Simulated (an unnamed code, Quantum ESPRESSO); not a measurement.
# Ni: work function by face, part 2 of 7

Which face of Ni holds its electrons most tightly, and does packing explain the order?

Quantum ESPRESSO 7.5; plane-wave DFT, PBE, GBRV ultrasoft pseudopotentials; geometry and cross-check by the unnamed code with PAW datasets.

So far. Step 2 (Geometry from the unnamed code of (111)):  Held were the atoms numbered 3; the forces quoted are those on the free ones.

### 3. Ground state of (111), PBE

Both faces of the slab are alike, so a plain periodic cell serves and symmetry is kept.

Level of this step: plane-wave DFT, PBE, GBRV ultrasoft pseudopotentials (Quantum ESPRESSO 7.5).

Input file 111.pbe.in:

```
&control
  prefix = '111.pbe'
  outdir = './out'
  pseudo_dir = './pseudo'
  calculation = 'scf'
  tprnfor = .true.
/
&system
  ibrav = 0
  nat = 5
  ntyp = 1
  ecutwfc = 40
  ecutrho = 200
  occupations = 'smearing'
  smearing = 'mv'
  degauss = 0.02
  nspin = 2
  starting_magnetization(1) = 0.12
/
&electrons
  conv_thr = 1e-07
  mixing_beta = 0.4
  electron_maxstep = 120
  mixing_mode = 'local-TF'
/
ATOMIC_SPECIES
  Ni  58.6934  ni_pbe_v1.4.uspp.F.UPF
CELL_PARAMETERS angstrom
  2.48901586975992 0.00000000000000 0.00000000000000
  1.24450793487996 2.15555097363471 0.00000000000000
  0.00000000000000 0.00000000000000 24.12909179020000
ATOMIC_POSITIONS crystal
  Ni  0.666666666667 0.666666666667 0.332744791999
  Ni  0.000000000000 -0.000000000000 0.415799910251
  Ni  0.333333333333 0.333333333333 0.500000000000
  Ni  0.666666666667 0.666666666667 0.584199870084
  Ni  -0.000000000000 -0.000000000000 0.667254826827
K_POINTS automatic
  12 12 1 0 0 0
```

Command:

```sh
$ OMP_NUM_THREADS=1 mpirun -n 8 pw.x -nk 8 -in 111.pbe.in > 111.pbe.out
```

Output:

```text
Program PWSCF v.7.5 starts
[citation notice left out]

     Parallel version (MPI & OpenMP), running on       8 processor cores
     Number of MPI processes:                 8
     Threads/MPI process:                     1

     MPI processes distributed on     1 nodes
[...]
Current dimensions of program PWSCF are:
     Max number of different atomic species (ntypx) = 10
     Max number of k-points (npk) =  40000
     Max angular momentum in pseudopotentials (lmaxx) =  4
     Message from routine setup:
     using ibrav=0 with symmetry is DISCOURAGED, use correct ibrav instead

     K-points division:     npool     =       8
     Subspace diagonalization in iterative solution of the eigenvalue problem:
     a serial algorithm will be used

     G-vector sticks info
     --------------------
     sticks:   dense  smooth     PW     G-vecs:    dense   smooth      PW
     Sum         313     253     85                41833    30003    5951

     Using Slab Decomposition

     bravais-lattice index     =            0
     lattice parameter (alat)  =       4.7036  a.u.
     unit-cell volume          =     873.6220 (a.u.)^3
     number of atoms/cell      =            5
     number of atomic types    =            1
     number of electrons       =        90.00
     number of Kohn-Sham states=           54
     kinetic-energy cutoff     =      40.0000  Ry
     charge density cutoff     =     200.0000  Ry
     scf convergence threshold =      1.0E-07
     mixing beta               =       0.4000
     number of iterations used =            8  local-TF  mixing
     Exchange-correlation=  SLA  PW   PBX  PBC
                           (   1   4   3   4   0   0   0)

     celldm(1)=   4.703558  celldm(2)=   0.000000  celldm(3)=   0.000000
     celldm(4)=   0.000000  celldm(5)=   0.000000  celldm(6)=   0.000000

     crystal axes: (cart. coord. in units of alat)
               a(1) = (   1.000000   0.000000   0.000000 )
               a(2) = (   0.500000   0.866025   0.000000 )
               a(3) = (   0.000000   0.000000   9.694230 )

     reciprocal axes: (cart. coord. in units 2 pi/alat)
               b(1) = (  1.000000 -0.577350  0.000000 )
               b(2) = (  0.000000  1.154701  0.000000 )
               b(3) = (  0.000000  0.000000  0.103154 )

     PseudoPot. # 1 for Ni read from file:
     ./pseudo/ni_pbe_v1.4.uspp.F.UPF
     Pseudo is Ultrasoft + core correction, Zval = 18.0
     Generated by new atomic code, or converted to UPF format
     Using radial grid of  865 points,  6 beta functions with:
                l(1) =   0
                l(2) =   0
                l(3) =   1
                l(4) =   1
                l(5) =   2
                l(6) =   2
     Q(r) pseudized with 10 coefficients,  rinner =    0.980   0.980   0.980
                                                       0.980   0.980

     atomic species   valence    mass     pseudopotential
     Ni               18.00    58.69340     Ni( 1.00)

     Starting magnetic structure
     atomic species   magnetization
     Ni              0.120

     12 Sym. Ops., with inversion, found ( 6 have fractional translation)

   Cartesian axes

     site n.     atom                  positions (alat units)
         1        Ni     tau(   1) = (   1.0000000   0.5773503   3.2257045  )
         2        Ni     tau(   2) = (   0.0000000   0.0000000   4.0308599  )
         3        Ni     tau(   3) = (   0.5000000   0.2886751   4.8471149  )
         4        Ni     tau(   4) = (   1.0000000   0.5773503   5.6633678  )
         5        Ni     tau(   5) = (   0.0000000   0.0000000   6.4685216  )

     number of k points=    19  Marzari-Vanderbilt smearing, width (Ry)=  0.0200
                       cart. coord. in units 2pi/alat
        k(    1) = (   0.0000000   0.0000000   0.0000000), wk =   0.0069444
        k(    2) = (   0.0000000   0.0962250   0.0000000), wk =   0.0416667
        k(    3) = (   0.0000000   0.1924501   0.0000000), wk =   0.0416667
        k(    4) = (   0.0000000   0.2886751   0.0000000), wk =   0.0416667
        k(    5) = (   0.0000000   0.3849002   0.0000000), wk =   0.0416667
        k(    6) = (   0.0000000   0.4811252   0.0000000), wk =   0.0416667
        k(    7) = (   0.0000000  -0.5773503   0.0000000), wk =   0.0208333
        k(    8) = (   0.0833333   0.1443376   0.0000000), wk =   0.0416667
        k(    9) = (   0.0833333   0.2405626   0.0000000), wk =   0.0833333
        k(   10) = (   0.0833333   0.3367877   0.0000000), wk =   0.0833333
[...]
k(   19) = (   0.3333333  -0.5773503   0.0000000), wk =   0.0138889

     Dense  grid:    41833 G-vectors     FFT dimensions: (  24,  24, 216)

     Smooth grid:    30003 G-vectors     FFT dimensions: (  24,  24, 192)

     Check: negative core charge=   -0.000016
     Generating pointlists ...
     new r_m :   0.4087 (alat units)  1.9223 (a.u.) for type    1

     Initial potential from superposition of free atoms

     starting charge      80.0000, renormalised to      90.0000

     negative rho (up, down):  1.255E-03 9.862E-04
     Starting wfcs are   65 randomized atomic wfcs

     Self-consistent Calculation

     iteration #  1     ecut=    40.00 Ry     beta= 0.40
     Davidson diagonalization with overlap
     ethr =  1.00E-02,  avg # of iterations =  9.8

     negative rho (up, down):  1.944E-01 1.877E-01

     total energy              =   -1661.91405857 Ry
     estimated scf accuracy    <    1475.05846794 Ry

     total magnetization       =     0.67 Bohr mag/cell
     absolute magnetization    =     0.82 Bohr mag/cell

     iteration #  2     ecut=    40.00 Ry     beta= 0.40
[...]
negative rho (up, down):  9.129E-02 8.760E-02

[...]
total energy              =   -1715.61704550 Ry
     estimated scf accuracy    <      16.14831469 Ry

     total magnetization       =     5.37 Bohr mag/cell
     absolute magnetization    =     5.77 Bohr mag/cell

     iteration #  3     ecut=    40.00 Ry     beta= 0.40
[...]
negative rho (up, down):  3.337E-02 3.167E-02

[...]
total energy              =   -1716.53852816 Ry
     estimated scf accuracy    <       2.40590838 Ry

[...]
negative rho (up, down):  4.577E-03 4.466E-03

[...]
total energy              =   -1716.29263760 Ry
     estimated scf accuracy    <       0.00985607 Ry

     total magnetization       =     3.57 Bohr mag/cell
     absolute magnetization    =     4.13 Bohr mag/cell

     iteration # 18     ecut=    40.00 Ry     beta= 0.40
[...]
negative rho (up, down):  2.120E-03 2.108E-03

[...]
total energy              =   -1716.29330171 Ry
     estimated scf accuracy    <       0.00162513 Ry

     total magnetization       =     3.58 Bohr mag/cell
     absolute magnetization    =     4.14 Bohr mag/cell

     iteration # 19     ecut=    40.00 Ry     beta= 0.40
[...]
negative rho (up, down):  9.224E-04 9.543E-04

[...]
total energy              =   -1716.29335300 Ry
     estimated scf accuracy    <       0.00014532 Ry

     total magnetization       =     3.57 Bohr mag/cell
     absolute magnetization    =     4.14 Bohr mag/cell

     iteration # 20     ecut=    40.00 Ry     beta= 0.40
[...]
negative rho (up, down):  5.875E-04 6.283E-04

[...]
total energy              =   -1716.29336090 Ry
     estimated scf accuracy    <       0.00002122 Ry

     total magnetization       =     3.58 Bohr mag/cell
     absolute magnetization    =     4.14 Bohr mag/cell

     iteration # 21     ecut=    40.00 Ry     beta= 0.40
[...]
negative rho (up, down):  3.074E-04 3.844E-04

[...]
total energy              =   -1716.29337434 Ry
     estimated scf accuracy    <       0.00000927 Ry

     total magnetization       =     3.58 Bohr mag/cell
     absolute magnetization    =     4.14 Bohr mag/cell

     iteration # 22     ecut=    40.00 Ry     beta= 0.40
[...]
negative rho (up, down):  2.796E-04 3.637E-04

[...]
total energy              =   -1716.29337637 Ry
     estimated scf accuracy    <       0.00000052 Ry

     total magnetization       =     3.58 Bohr mag/cell
     absolute magnetization    =     4.14 Bohr mag/cell

     iteration # 23     ecut=    40.00 Ry     beta= 0.40
[...]
negative rho (up, down):  2.609E-04 3.448E-04

     Magnetic moment per site  (integrated on atomic sphere of radius R)
     atom   1 (R=0.409)  charge= 16.5816  magn=  0.7722
     atom   2 (R=0.409)  charge= 16.6511  magn=  0.7718
     atom   3 (R=0.409)  charge= 16.6495  magn=  0.7287
     atom   4 (R=0.409)  charge= 16.6511  magn=  0.7718
     atom   5 (R=0.409)  charge= 16.5816  magn=  0.7722

[...]
End of self-consistent calculation

 ------ SPIN UP ------------

          k = 0.0000 0.0000 0.0000 (  3775 PWs)   bands (ev):

   -99.2099 -99.2067 -99.1571 -98.9354 -98.9344 -59.6603 -59.5997 -59.5074
   -59.4934 -59.4934 -59.4909 -59.4909 -59.4301 -59.4301 -59.2849 -59.2849
   -59.2840 -59.2840 -59.1907 -59.1897  -4.1847  -3.2571  -1.8847  -0.6855
    -0.3118   1.9405   2.0150   2.1386   2.1386   2.2028   2.2047   2.2047
     2.2459   2.2459   2.4292   2.4292   2.4730   2.4730   2.5819   3.2410
     3.2410   3.2775   3.2775   3.5188   3.5188   3.8082   3.8082   3.9280
     3.9280   4.1666   4.8296   9.0911   9.4876  10.0729

          k = 0.0000 0.0962 0.0000 (  3747 PWs)   bands (ev):

   -99.2082 -99.2052 -99.1558 -98.9339 -98.9329 -59.6566 -59.5987 -59.5147
   -59.5041 -59.4963 -59.4954 -59.4936 -59.4404 -59.4326 -59.2956 -59.2946
   -59.2876 -59.2866 -59.1895 -59.1885  -3.9458  -3.0269  -1.6690  -0.4896
    -0.1463   1.8084   1.8957   2.0705   2.1091   2.1849   2.2192   2.2469
     2.2840   2.3409   2.4029   2.4287   2.4773   2.5081   2.5677   3.1353
     3.1495   3.3093   3.3098   3.3500   3.4695   3.5253   3.8106   3.8432
     3.9336   4.8249   5.5891   9.3068   9.7149  10.2645

          k = 0.0000 0.1925 0.0000 (  3732 PWs)   bands (ev):

   -99.2037 -99.2011 -99.1522 -98.9300 -98.9290 -59.6470 -59.5970 -59.5419
   -59.5336 -59.5043 -59.5011 -59.5006 -59.4678 -59.4394 -59.3246 -59.3236
   -59.2948 -59.2938 -59.1867 -59.1857  -3.2528  -2.3693  -1.0758   0.0240
     0.2843   1.4939   1.6641   1.7874   1.8569   2.0933   2.1916   2.2833
     2.3638   2.3704   2.5144   2.5366   2.5927   2.6947   2.8316   2.8477
     2.9840   3.0880   3.1725   3.3176   3.5352   3.5595   3.8109   3.9465
     4.3826   5.7783   6.8906   9.9458  10.3965  10.8339

          k = 0.0000 0.2887 0.0000 (  3716 PWs)   bands (ev):

   -99.1977 -99.1955 -99.1474 -98.9245 -98.9236 -59.6352 -59.5979 -59.5792
   -59.5736 -59.5151 -59.5113 -59.5067 -59.5017 -59.4487 -59.3637 -59.3627
   -59.3047 -59.3037 -59.1829 -59.1819  -2.1974  -1.4182  -0.3451   0.5055
     0.7382   1.1038   1.4170   1.5956   1.6676   1.9636   2.1942   2.2454
     2.4209   2.4282   2.5500   2.6188   2.7105   2.8975   3.0133   3.0166
     3.1965   3.2526   3.2865   3.4224   3.5715   3.8101   3.8436   3.9618
     5.0727   6.8809   8.4300  10.9789  11.5268  11.7824

          k = 0.0000 0.3849 0.0000 (  3720 PWs)   bands (ev):

   -99.1916 -99.1898 -99.1425 -98.9191 -98.9181 -59.6377 -59.6173 -59.6096
   -59.5928 -59.5320 -59.5260 -59.5216 -59.5118 -59.4580 -59.4020 -59.4009
   -59.3146 -59.3136 -59.1791 -59.1781  -1.0299  -0.5203   0.0473   0.5467
     0.7352   0.8574   1.1526   1.4968   1.8899   1.9470   2.2286   2.3254
     2.3435   2.6651   2.6748   2.9240   3.0511   3.1419   3.4121   3.4551
     3.5306   3.6139   3.6390   3.6987   3.7349   3.8379   3.9788   4.3007
     5.9861   8.1211  10.1512  12.2053  12.8950  13.1323

          k = 0.0000 0.4811 0.0000 (  3750 PWs)   bands (ev):

   -99.1872 -99.1856 -99.1390 -98.9152 -98.9142 -59.6607 -59.6450 -59.6241
   -59.5849 -59.5484 -59.5340 -59.5291 -59.5184 -59.4650 -59.4292 -59.4281
   -59.3219 -59.3209 -59.1765 -59.1755  -0.2877  -0.0505   0.1218   0.4651
     0.5345   0.7215   0.9135   1.4132   1.9209   2.1259   2.2588   2.3655
     2.4084   2.6232   3.0680   3.1854   3.4375   3.6473   3.7293   3.8153
     3.8595   3.8904   3.9672   4.0273   4.0525   4.1336   4.7943   5.4107
     7.0258   8.7493  10.9109  11.4182  11.9296  12.9409

[...]
the Fermi energy is     4.6586 ev

!    total energy              =   -1716.29337671 Ry
     estimated scf accuracy    <       0.00000002 Ry
     smearing contrib. (-TS)   =      -0.00017047 Ry
     internal energy E=F+TS    =   -1716.29320624 Ry

     The total energy is F=E-TS. E is the sum of the following terms:
     one-electron contribution =  -14906.33178611 Ry
     hartree contribution      =    7467.70644571 Ry
     xc contribution           =    -177.69419987 Ry
     ewald contribution        =    5900.02633403 Ry

     total magnetization       =     3.58 Bohr mag/cell
     absolute magnetization    =     4.14 Bohr mag/cell

     convergence has been achieved in  23 iterations

     negative rho (up, down):  2.609E-04 3.448E-04

     Forces acting on atoms (cartesian axes, Ry/au):

     atom    1 type  1   force =     0.00000000    0.00000000    0.00073827
     atom    2 type  1   force =     0.00000000    0.00000000    0.00005154
     atom    3 type  1   force =     0.00000000    0.00000000    0.00000000
     atom    4 type  1   force =     0.00000000    0.00000000   -0.00005154
     atom    5 type  1   force =    -0.00000000   -0.00000000   -0.00073827

     Total force =     0.001047     Total SCF correction =     0.000645
     SCF correction compared to forces is large: reduce conv_thr to get better values

[...]
=------------------------------------------------------------------------------=
   JOB DONE.
=------------------------------------------------------------------------------=
```

Hardware: 8 MPI ranks of Arm Neoverse V2, shared host.

This step gave:

```
free energy            : -23351.3610 eV
Fermi energy           : 4.659 eV
magnetization          : 3.58 μB
absolute magnetization : 4.14 μB
site moments           : 0.7722, 0.7718, 0.7287, 0.7718, 0.7722 μB
```

### 4. Potential by pp.x of (111)

plot_num = 11 writes the bare and Hartree potential. It leaves out exchange and correlation, which fade slowly, so it flattens close to the surface.

Input file 111.pbe.pot.in:

```
&inputpp
  prefix = '111.pbe'
  outdir = './out'
  filplot = '111.pbe.pot.dat'
  plot_num = 11
/
```

Command:

```sh
$ OMP_NUM_THREADS=1 mpirun -n 8 pp.x -in 111.pbe.pot.in > 111.pbe.pot.out
```

Output:

```text
[banner, memory and clock lines left out]
Program POST-PROC v.7.5 starts

          URL

     ./out/111.pbe.save/

     IMPORTANT: XC functional enforced from input :
     Exchange-correlation= PBE
                           (   1   4   3   4   0   0   0)
     Any further DFT definition will be discarded
     Please, verify this is what you really want

     Check: negative core charge=   -0.000016

     negative rho (up, down):  2.609E-04 3.448E-04

     Calling punch_plot, plot_num =  11
     Writing data to file  111.pbe.pot.dat
     Message from routine chdens:
     namelist plot not found or invalid, exiting
```

This step gave:

* work function of the upper face: 5.038 eV
* slope of the potential above: 5.48e-4 eV/Å
* upper vacuum line continued to the top atoms, over the Fermi level: 5.035 eV
* work function of the lower face: 5.039 eV
* slope of the potential below: -6.24e-5 eV/Å
* lower vacuum line continued to the bottom atoms, over the Fermi level: 5.039 eV

The potential energy, planar mean oscillates, so the rows of the table below give means over windows of 2.01 Å about each position, cut where the curve ends. Its maxima inside the range that stand out by 2 % of the span (Å: eV): 9.0: -0.520, 11.1: -0.374, 13.1: -0.376, 15.1: -0.523. Its minima: 8.0: -25.3, 10.1: -25.4, 12.1: -25.4, 14.1: -25.4, 16.1: -25.3.

Electrostatic potential energy of an electron; zero at the Fermi level. The potential energy, planar mean by z; means over each step:

| z (Å) | potential energy, planar mean (eV) |
| --- | --- |
| 1.00 | 5.04 |
| 3.01 | 5.04 |
| 5.02 | 4.99 |
| 7.03 | -3.58 |
| 9.04 | -11.2 |
| 11.05 | -10.9 |
| 13.06 | -10.9 |
| 15.07 | -11.2 |
| 17.08 | -3.72 |
| 19.09 | 4.99 |
| 21.10 | 5.04 |
| 23.11 | 5.04 |

[end of part 2 of 7]

[Logs are printed without paths, hosts, clocks, repeated set-up lines and the standing remarks that a program may print on its own settings, such as how far it seeks lower states.]

[Hosts, paths, dates, database ids (printed as entryN), source tags and the programs' standing remarks are cut or masked in the printed files.]

[Maps of the electrostatic potential energy from the unnamed code leave out the sawtooth potential of an applied field or a dipole correction, so their vacuum need not be flat; planar profiles and work functions include it.]
